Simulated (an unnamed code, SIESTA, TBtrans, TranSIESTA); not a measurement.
# Green-function transport: 2 layers of MgO(001) between Pt(100) leads (relaxed at zero bias, lead layers held), part 4 of 6

Which level of theory is enough for the transmission of 2 layers of MgO(001) between Pt(100) leads (relaxed at zero bias, lead layers held)? The current runs along the third cell vector; the first and last atoms are layers of the leads.

SIESTA 5.4.2, the unnamed code, TranSIESTA 5.4.2 and TBtrans 5.4.2; PBE, numerical atomic orbitals (DZP), PseudoDojo norm-conserving files converted to PSML; other levels are named step by step (the session's first sound run).

So far. Step 4 (One principal layer of the lead): SIESTA lists orbital radii in bohr. The longest on the lead's atoms, 6.39 bohr, is 3.38 Å, so two such orbitals overlap up to 6.77 Å; the nearest atoms of layers two apart are 10.12 Å apart. The projectors of the pseudopotentials let the Hamiltonian reach a little farther than the overlap. Step 5 (Self-consistent junction, 0 V, case PBE, DZP): The open region is not held to a fixed charge; it ends 0.022 electron over neutrality, which is small.

**6. T(E) at 0 V, case PBE, DZP**

This step: PBE, numerical atomic orbitals (DZP), PseudoDojo norm-conserving files converted to PSML; open system by non-equilibrium Green functions (TBtrans 5.4.2).

With the Hamiltonian fixed, the transmission follows on an energy grid along the real axis; no further self-consistency is needed.

File TBT.fdf:

```
TS.Voltage 0 eV
%block TBT.k
  18 0 0 0.0
  0 18 0 0.0
  0 0 1 0.0
%endblock TBT.k
%block TBT.Contour.line
  from -1.02 eV to 1.02 eV
  delta 0.04 eV
  method mid-rule
%endblock TBT.Contour.line
TBT.T.Bulk true
TBT.DOS.Gf true
TBT.T.Eig 0
TBT.Elecs.Eta 0.0001 eV
%include DEV.fdf
```

Launch:

```bash
OMP_NUM_THREADS=1 mpirun -n 4 tbtrans TBT.fdf > dzp.tbt0.out
```

The log of the run:

```text
[set-up: chosen lines alone; mixer, timer, moment and ruler lines and repeats of a warning are left out throughout]
                           *  WELCOME TO TBtrans  *
reinit: Reading from file TBT.fdf
reinit: System Label: DEV
tbt: Number of transport k-points = 164
tbt: Electronic temperature (reference)             =  300.0000 K
tbt: No applied bias
tbt:           >> Electrodes <<
tbt: >> Left
tbt:   Chemical shift                               =    0.000000 eV
tbt:   Electronic temperature                       =  300.000000 K
tbt:   Electrode self-energy imaginary Eta          =  0.1000E-03 eV
tbt: >> Right
tbt:   Chemical shift                               =    0.000000 eV
tbt:   Electronic temperature                       =  300.000000 K
tbt:   Electrode self-energy imaginary Eta          =  0.1000E-03 eV
ts:              >> TBtrans contour <<
 Left principal cell is perfect!
 Right principal cell is perfect!
Region (8): [A]-device
  [ 5 -- 12 ]
  [ 1 -- 4 ]
  [ 13 -- 16 ]
  [ 8 -- 12 ]
Region (3): [TRI] device region
tbt: Estimated file size of DEV.TBT.nc: 8.784 MB
[...]
Currents (ensure entire Fermi function window):
Left -> Right, V [V] / I [A]:  0.00000     V /  0.00000     A
Left -> Right, V [V] / P [W]:  0.00000     V /  0.00000     W
```

Numbers from this step:

```yaml
transmission_at_the_fermi_level: 0.05022
open_channels_of_the_lead: 2.132
conductance: 0.05191 G₀
conductance_per_area: 5.10e13 S/m²
```

One spin. Table of transmission by energy, zero at the Fermi level:

energy (eV), transmission and a bar from the least value:
```
   -1.000     0.0310 #
   -0.960     0.0319 #
   -0.880     0.0580 #############
   -0.840     0.0439 #######
   -0.800     0.0369 ####
   -0.720     0.0393 #####
   -0.680     0.0525 ###########
   -0.640     0.0293 
   -0.560     0.0334 ##
   -0.520     0.0351 ###
   -0.480     0.0524 ###########
   -0.440     0.0462 ########
   -0.400     0.0427 ######
   -0.360     0.0503 ##########
   -0.280     0.0526 ###########
   -0.240     0.0533 ###########
   -0.200     0.0419 ######
   -0.120     0.0417 ######
   -0.080     0.0474 ########
   -0.040     0.0468 ########
    0.000     0.0502 ##########
    0.040     0.0594 ##############
    0.080     0.0586 ##############
    0.120     0.0579 #############
    0.200     0.0650 #################
    0.240     0.0690 ##################
    0.280     0.0676 ##################
    0.360     0.0736 #####################
    0.400     0.0749 #####################
    0.440     0.0773 ######################
    0.520     0.0804 ########################
    0.560     0.0820 #########################
    0.640     0.0848 ##########################
    0.680     0.0860 ##########################
    0.720     0.0872 ###########################
    0.800     0.0893 ############################
    0.840     0.0905 #############################
    0.880     0.0917 #############################
    0.960     0.0927 ##############################
    1.000     0.0937 ##############################
```

At the mean Fermi level; k in fractions of b1, b2. Transmission by k, the first 40 of 164 rows:

| k1 | k2 | weight | t |
| --- | --- | --- | --- |
| -0.4444 | 0 | 0.006173 | 0.04608 |
| -0.3889 | 0 | 0.006173 | 0.01885 |
| -0.3333 | 0 | 0.006173 | 0.01074 |
| -0.2778 | 0 | 0.006173 | 0.04294 |
| -0.2222 | 0 | 0.006173 | 0.1073 |
| -0.1667 | 0 | 0.006173 | 0.2093 |
| -0.1111 | 0 | 0.006173 | 0.3402 |
| -0.05556 | 0 | 0.006173 | 0.2008 |
| 0 | 0 | 0.003086 | 0.6864 |
| 0.5 | 0 | 0.003086 | 3.56e-6 |
| -0.4444 | 0.05556 | 0.006173 | 0.02447 |
| -0.3889 | 0.05556 | 0.006173 | 0.02612 |
| -0.3333 | 0.05556 | 0.006173 | 0.009828 |
| -0.2778 | 0.05556 | 0.006173 | 0.02362 |
| -0.2222 | 0.05556 | 0.006173 | 0.08919 |
| -0.1667 | 0.05556 | 0.006173 | 0.1786 |
| -0.1111 | 0.05556 | 0.006173 | 0.3029 |
| -0.05556 | 0.05556 | 0.006173 | 0.3564 |
| 0 | 0.05556 | 0.006173 | 0.2008 |
| 0.05556 | 0.05556 | 0.006173 | 0.3564 |
| 0.1111 | 0.05556 | 0.006173 | 0.3029 |
| 0.1667 | 0.05556 | 0.006173 | 0.1786 |
| 0.2222 | 0.05556 | 0.006173 | 0.08919 |
| 0.2778 | 0.05556 | 0.006173 | 0.02362 |
| 0.3333 | 0.05556 | 0.006173 | 0.009828 |
| 0.3889 | 0.05556 | 0.006173 | 0.02612 |
| 0.4444 | 0.05556 | 0.006173 | 0.02447 |
| 0.5 | 0.05556 | 0.006173 | 0.00205 |
| -0.4444 | 0.1111 | 0.006173 | 0.02422 |
| -0.3889 | 0.1111 | 0.006173 | 0.02021 |
| -0.3333 | 0.1111 | 0.006173 | 0.00373 |
| -0.2778 | 0.1111 | 0.006173 | 0.01751 |
| -0.2222 | 0.1111 | 0.006173 | 0.06737 |
| -0.1667 | 0.1111 | 0.006173 | 0.139 |
| -0.1111 | 0.1111 | 0.006173 | 0.2313 |
| -0.05556 | 0.1111 | 0.006173 | 0.3029 |
| 0 | 0.1111 | 0.006173 | 0.3402 |
| 0.05556 | 0.1111 | 0.006173 | 0.3029 |
| 0.1111 | 0.1111 | 0.006173 | 0.2313 |
| 0.1667 | 0.1111 | 0.006173 | 0.139 |

Mulliken DOS an atom, one spin over height of the atomic layer and energy from the Fermi level.

Ten even steps from '_' (0.02 states/eV) to '@' (1.16 states/eV), each cell a mean:
```
....____....
....____....
..________..
____________
____________
____________
..::____::..
--::____::--
++::____::++
##++____++##
@@**____**@@
@@**____**@@
%%++____++%%
##++____++##
**++____++**
##++____++##
++++____++++
++++____++++
++**____**++
****____****
++##____##++
==**____**==
```
Columns: height of the atomic layer (Å) from 8.83 to 19.3 (not evenly spaced); rows upwards: energy from the Fermi level (eV) from -1 to 1.

One spin. The open channels of the lead by energy, zero at the Fermi level:

energy (eV), open channels of the lead and a bar from the least value:
```
   -1.000       2.07 #######################
   -0.960       2.06 #######################
   -0.880       2.05 #######################
   -0.840       1.97 #####################
   -0.800       1.91 ####################
   -0.720       1.91 ####################
   -0.680       1.86 ###################
   -0.640       1.92 ####################
   -0.560       2.15 ########################
   -0.520       2.15 ########################
   -0.440       2.34 ############################
   -0.400       2.28 ###########################
   -0.360       2.18 #########################
   -0.280       2.31 ###########################
   -0.240       2.43 #############################
   -0.200       2.47 ##############################
   -0.120       2.33 ############################
   -0.080       2.31 ###########################
   -0.040       2.33 ############################
    0.000       2.13 ########################
    0.040       1.95 #####################
    0.080       1.90 ####################
    0.120       1.66 ################
    0.200       1.35 ##########
    0.240       1.22 ########
    0.280       1.09 #####
    0.360       1.10 ######
    0.400       0.90 ##
    0.440       0.89 ##
    0.520       0.78 
    0.560       0.78 
    0.640       0.78 
    0.680       0.78 
    0.720       0.78 
    0.800       0.83 #
    0.840       0.85 #
    0.880       0.85 #
    0.960       0.91 ##
    1.000       0.98 ####
```

One spin; device region. The density of states, device by energy, zero at the Fermi level; read off at these points:

energy (eV), density of states, device (states/eV) and a bar from the least value:
```
   -1.000       2.70 ################
   -0.920       3.30 #####################
   -0.800       3.35 #####################
   -0.720       2.80 #################
   -0.600       2.71 ################
   -0.520       2.58 ###############
   -0.440       3.10 ###################
   -0.400       3.28 #####################
   -0.320       2.96 ##################
   -0.240       3.49 ######################
   -0.160       3.36 #####################
   -0.040       3.62 #######################
    0.000       4.50 ##############################
    0.040       4.46 ##############################
    0.160       4.28 ############################
    0.240       2.26 #############
    0.320       1.51 #######
    0.440       1.17 #####
    0.520       0.60 
    0.600       0.58 
    0.720       0.56 
    0.800       0.68 #
    0.920       0.72 #
    1.000       1.05 ####
```

The conductance is 0.0519 G0. By hand: With G0 = 2e²/h = 77.48 µS, G = 0.0519 × 77.48 µS = 4.02 µS, a resistance of 249 kΩ a cell. Per area that is a resistance of 0.0196 Ω µm².

**7. Self-consistent junction, 0 V, case periodic cell**

This step: PBE, numerical atomic orbitals (DZP), PseudoDojo norm-conserving files converted to PSML; periodic run of the junction (SIESTA 5.4.2).

Changed here: periodic cell. A periodic run needs no contour and no self-energies in its cycle; at zero bias it agrees with the open one where the leads screen well.

File DEV.fdf:

```
SystemLabel DEV
NumberOfAtoms 16
NumberOfSpecies 3
%block ChemicalSpeciesLabel
  1 78 Pt
  2 8 O
  3 12 Mg
%endblock ChemicalSpeciesLabel
LatticeConstant 1.0 Ang
%block LatticeVectors
  2.807214 0.000000 0.000000
  0.000000 2.807214 0.000000
  0.000000 0.000000 28.115000
%endblock LatticeVectors
AtomicCoordinatesFormat Ang
%block AtomicCoordinatesAndAtomicSpecies
  0.000000 0.000000 0.992500 1
  1.403607 1.403607 2.977500 1
  0.000000 0.000000 4.962500 1
  1.403607 1.403607 6.947500 1
  -0.000000 -0.000000 8.825481 1
  1.403607 1.403607 10.747062 1
  1.403607 1.403607 13.065915 2
  -0.000000 0.000000 12.924133 3
  0.000000 0.000000 15.049095 2
  1.403607 1.403607 15.190853 3
  0.000000 -0.000000 17.367930 1
  1.403607 1.403607 19.289518 1
  0.000000 0.000000 21.167500 1
  1.403607 1.403607 23.152500 1
  0.000000 0.000000 25.137500 1
  1.403607 1.403607 27.122500 1
%endblock AtomicCoordinatesAndAtomicSpecies
XC.Functional GGA
XC.Authors PBE
PAO.BasisSize DZP
PAO.EnergyShift 0.01 Ry
PAO.SplitNorm 0.15
Mesh.Cutoff 300 Ry
ElectronicTemperature 300 K
Spin non-polarized
MaxSCFIterations 200
SCF.MustConverge true
SCF.DM.Tolerance 0.0001
SCF.H.Tolerance 0.001 eV
SCF.Mixer.Method Pulay
SCF.Mixer.Weight 0.05
SCF.Mixer.History 10
WriteMullikenPop 1
%block kgrid.MonkhorstPack
  10 0 0 0.0
  0 10 0 0.0
  0 0 2 0.0
%endblock kgrid.MonkhorstPack
%block TS.Elecs
  Left
  Right
%endblock TS.Elecs
%block TS.Elec.Left
  HS ELEC.TSHS
  DM-init bulk
  chemical-potential Left
  semi-inf-direction -A3
  electrode-position 1
  bulk true
  Eta 0.0001 eV
  Out-of-core true
  tbt.Out-of-core false
%endblock TS.Elec.Left
%block TS.Elec.Right
  HS ELEC.TSHS
  DM-init bulk
  chemical-potential Right
  semi-inf-direction +A3
  electrode-position end -1
  bulk true
  Eta 0.0001 eV
  Out-of-core true
  tbt.Out-of-core false
%endblock TS.Elec.Right
%block TS.ChemPots
  Left
  Right
%endblock TS.ChemPots
%block TS.ChemPot.Left
  mu V/2
  contour.eq
    begin
      C-Left
      T-Left
    end
%endblock TS.ChemPot.Left
%block TS.Contour.C-Left
  part circle
  from -120.0 eV + V/2 to -10 kT + V/2
  points 40
  method g-legendre
%endblock TS.Contour.C-Left
%block TS.Contour.T-Left
  part tail
  from prev to inf
  points 10
  method g-fermi
%endblock TS.Contour.T-Left
%block TS.ChemPot.Right
  mu -V/2
  contour.eq
    begin
      C-Right
      T-Right
    end
%endblock TS.ChemPot.Right
%block TS.Contour.C-Right
  part circle
  from -120.0 eV - V/2 to -10 kT - V/2
  points 40
  method g-legendre
%endblock TS.Contour.C-Right
%block TS.Contour.T-Right
  part tail
  from prev to inf
  points 10
  method g-fermi
%endblock TS.Contour.T-Right
TS.Elecs.Neglect.Principal true
TS.Contours.Eq.Pole 2.5 eV
%block TS.Contours.nEq
  neq
%endblock TS.Contours.nEq
%block TS.Contour.nEq.neq
  part line
  from -|V|/2 - 5 kT to |V|/2 + 5 kT
  delta 0.02 eV
  method mid-rule
%endblock TS.Contour.nEq.neq
Diag.ParallelOverK true
SaveElectrostaticPotential true
DM.UseSaveDM true
SolutionMethod diagon
TS.HS.Save true
```

Launch:

```bash
OMP_NUM_THREADS=1 mpirun -n 4 siesta DEV.fdf > periodic.scf0.out
```

The log of the run:

```text
[...]
initatomlists: Number of atoms, orbitals, and projectors:     16   272   426
siesta: k-grid: Number of k-points = 116
Attempting to read DM from file... Failed...
InitMesh: MESH = 30 x 30 x 300 = 270000
[...]
iscf     Eharris(eV)        E_KS(eV)     FreeEng(eV)     dDmax    Ef(eV) dHmax(eV)
[...]
scf:   34   -46763.654847   -46763.654846   -46763.703591  0.000049 -2.442209  0.002598
   scf:   35   -46763.654845   -46763.654846   -46763.703591  0.000027 -2.442325  0.003649
   scf:   36   -46763.654846   -46763.654846   -46763.703591  0.000053 -2.442459  0.001270
   scf:   37   -46763.654846   -46763.654846   -46763.703591  0.000024 -2.442509  0.000447
[...]
SCF Convergence by DM+H criterion
max |DM_out - DM_in|         :     0.0000236441
max |H_out - H_in|      (eV) :     0.0004471003
SCF cycle converged after 37 iterations
siesta:         Total =  -46763.654846
siesta:         Fermi =      -2.442509
Job completed
```

Counted from each run's Fermi level, the end layer's on-site energies lie 0.087 eV from those of the bulk electrode, a step that scatters a little.

**8. Transmission at zero bias, case periodic cell**

This step: PBE, numerical atomic orbitals (DZP), PseudoDojo norm-conserving files converted to PSML; Hamiltonian of the periodic cell between leads' self-energies (TBtrans 5.4.2).

TBT.fdf: that of step 6 with these lines changed.

```diff
@@ -1,2 +1,3 @@
 TS.Voltage 0 eV
+TBT.HS DEV.TSHS
 %block TBT.k
```

Launch:

```bash
OMP_NUM_THREADS=1 mpirun -n 4 tbtrans TBT.fdf > periodic.tbt0.out
```

The log of the run:

```text
[set-up: chosen lines alone; mixer, timer, moment and ruler lines and repeats of a warning are left out throughout]
                           *  WELCOME TO TBtrans  *
reinit: Reading from file TBT.fdf
reinit: System Label: DEV
tbt: Number of transport k-points = 164
tbt: Electronic temperature (reference)             =  300.0000 K
tbt: No applied bias
tbt:           >> Electrodes <<
tbt: >> Left
tbt:   Chemical shift                               =    0.000000 eV
tbt:   Electronic temperature                       =  300.000000 K
[...]
tbt:   Chemical shift                               =    0.000000 eV
tbt:   Electronic temperature                       =  300.000000 K
tbt:   Electrode self-energy imaginary Eta          =  0.1000E-03 eV
ts:              >> TBtrans contour <<
 Left principal cell is perfect!
 Right principal cell is perfect!
Region (8): [A]-device
  [ 5 -- 12 ]
  [ 1 -- 4 ]
  [ 13 -- 16 ]
  [ 8 -- 12 ]
Region (3): [TRI] device region
tbt: Estimated file size of DEV.TBT.nc: 8.784 MB
[...]
Currents (ensure entire Fermi function window):
Left -> Right, V [V] / I [A]:  0.00000     V /  0.00000     A
Left -> Right, V [V] / P [W]:  0.00000     V /  0.00000     W
```

One spin. The transmission by energy, zero at the Fermi level:

| energy (eV) | transmission |
| --- | --- |
| -1.000 | 0.0358 |
| -0.920 | 0.0578 |
| -0.880 | 0.0671 |
| -0.800 | 0.0468 |
| -0.720 | 0.0475 |
| -0.640 | 0.0291 |
| -0.600 | 0.0311 |
| -0.520 | 0.0414 |
| -0.440 | 0.0473 |
| -0.360 | 0.0518 |
| -0.320 | 0.0383 |
| -0.280 | 0.0521 |
| -0.240 | 0.0468 |
| -0.160 | 0.0411 |
| -0.120 | 0.0382 |
| -0.040 | 0.0450 |
| 0.000 | 0.0487 |
| 0.040 | 0.0531 |
| 0.080 | 0.0606 |
| 0.120 | 0.0542 |
| 0.160 | 0.0565 |
| 0.240 | 0.0694 |
| 0.320 | 0.0659 |
| 0.360 | 0.0685 |
| 0.400 | 0.0890 |
| 0.440 | 0.0711 |
| 0.520 | 0.0740 |
| 0.600 | 0.0766 |
| 0.640 | 0.0778 |
| 0.720 | 0.0798 |
| 0.800 | 0.0816 |
| 0.880 | 0.0832 |
| 0.920 | 0.0845 |
| 1.000 | 0.0853 |

The conductance is 0.0493 G0, 5.1 % under that of the case PBE, DZP. Per area that is a resistance of 0.0206 Ω µm².

**9. Self-consistent junction, 0 V, case basis TZP, energy shift 0.002 Ry**

This step: PBE, numerical atomic orbitals (TZP), PseudoDojo norm-conserving files converted to PSML; open system by non-equilibrium Green functions (TranSIESTA 5.4.2).

Changed here: basis TZP, energy shift 0.002 Ry. A smaller basis is cheaper as a rule and a larger one more complete; the conductance shows what that is worth. The electrode was run again at this level first.

DEV.fdf: that of step 7 with these lines changed.

```diff
@@ -35,4 +35,4 @@
 XC.Authors PBE
-PAO.BasisSize DZP
-PAO.EnergyShift 0.01 Ry
+PAO.BasisSize TZP
+PAO.EnergyShift 0.002 Ry
 PAO.SplitNorm 0.15
@@ -43,4 +43,6 @@
 SCF.MustConverge true
-SCF.DM.Tolerance 0.0001
-SCF.H.Tolerance 0.001 eV
+SCF.DM.Tolerance 0.002
+SCF.H.Tolerance 0.03 eV
+TS.SCF.DM.Tolerance 0.0001
+TS.SCF.H.Tolerance 2.205e-04 Ry
 SCF.Mixer.Method Pulay
@@ -138,3 +140,5 @@
 DM.UseSaveDM true
-SolutionMethod diagon
-TS.HS.Save true
+SolutionMethod transiesta
+TS.Voltage 0 eV
+TS.SCF.dQ.Converge false
+TS.Contours.nEq.Eta 0.005 eV
```

Launch:

```bash
OMP_NUM_THREADS=1 mpirun -n 4 siesta DEV.fdf > long.scf0.out
```

The log of the run:

```text
[...]
initatomlists: Number of atoms, orbitals, and projectors:     16   354   426
siesta: k-grid: Number of k-points = 116
ts: Voltage                                         =    0.0000 Volts
Attempting to read DM, EDM from TSDE file... Failed...
Attempting to read DM from file... Failed...
InitMesh: MESH = 30 x 30 x 300 = 270000
[...]
iscf     Eharris(eV)        E_KS(eV)     FreeEng(eV)     dDmax    Ef(eV) dHmax(eV)
[...]
ts-scf:   38   -56606.610399   -56606.615832   -56606.615832  0.000203 -4.200761  0.000263
[...]
ts-scf:   40   -56606.613338   -56606.613286   -56606.613286  0.000189 -4.200761  0.000224
ts-q:   104.223    71.567     0.102    71.567     0.102 -0.473E-02
ts-scf:   41   -56606.614868   -56606.614077   -56606.614077  0.000040 -4.200761  0.000119
[...]
SCF Convergence by DM+H criterion
max |DM_out - DM_in|         :     0.0000400262
max |H_out - H_in|      (eV) :     0.0001189924
     Q(TS) - Q(dev)          :    -0.0047334518
SCF cycle converged after 41 iterations
Total charge                  [Q]  :    247.99527
Excess charge                [dQ]  : -4.73345E-03
siesta:         Total =  -46769.672534
siesta:         Fermi =      -4.200761
Job completed
```

The open region is not held to a fixed charge; it ends 0.0047 electron under neutrality, which is small.

[end of part 4 of 6]

[Logs are printed without paths, hosts, clocks, repeated set-up lines and the standing remarks that a program may print on its own settings, such as how far it seeks lower states.]

[Hosts, paths, dates, database ids (printed as entryN), source tags and the programs' standing remarks are cut or masked in the printed files.]

[The hand estimate by Mott's formula is printed only where it lies within 25 % of the full integral.]
